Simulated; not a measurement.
Computed results, one entry a study.

### Si (Fd-3m):O_i (bond centre) (0), core-level shifts

The cell holds 217 atoms: 216 Si and 1 O. Cell: a = 16.206 Å, b = 16.206 Å, c = 16.206 Å, α = 90.0°, β = 90.0°, γ = 90.0°. It derives from Si (space group Fd-3m). Nearest the centre at fractional (0.375, 0.375, 0.375): O217 at 0.31 Å, Si109 at 1.59 Å, Si105 at 1.59 Å, Si106 at 3.03 Å, Si31 at 3.04 Å, Si16 at 3.07 Å, Si108 at 3.08 Å, Si107 at 3.12 Å.

| Item | Value |
| --- | --- |
| method | plane-wave PAW DFT, LDA; core-level binding energies by total-energy differences with a full core hole, atom by atom |
| program | unnamed code |
| settings | cutoff 420 eV, 1×1×1 k-mesh, smearing width 0.01 eV, host energy dense -608.647 eV/atom, host miss at planned k 0.0153764 eV/atom, planned k 1x1x1 Gamma-centred, labelled Si_a: 215, O_b: 216, Si_c: 108, Si_d: 105, Si_e: 106, Si_f: 87, PAW set soft 2, cell from the host's, relaxed in a run of its own |
| cost | 1 run, 1.6 h in all on 4 threads of Arm Neoverse N1, shared host (the runs of this entry) |
| notes | One k-point samples the zone, so gaps and level spacings can miss the band edges. What this leaves open: LDA makes the gap too small and tends to spread out bound carriers. |
| shift of Si 2p on Si109, 1.6 Å from the centre | +0.44 eV |
| shift of Si 2p on Si107, 3.1 Å from the centre | -0.16 eV |
| shift of Si 2p on Si106, 3.0 Å from the centre | -0.10 eV |
| shift of Si 2p on Si88, 4.0 Å from the centre | +0.03 eV |

The largest shift is +0.44 eV, on Si109: a higher binding energy, as for an atom that has lost valence charge or screens less. Total-energy differences hold the final-state screening. The far atom is only some ångströms off, so it stands for the bulk roughly; holes see their images.

[Hosts, paths, dates, database ids (printed as entryN), source tags and the programs' standing remarks are cut or masked in the printed files.]
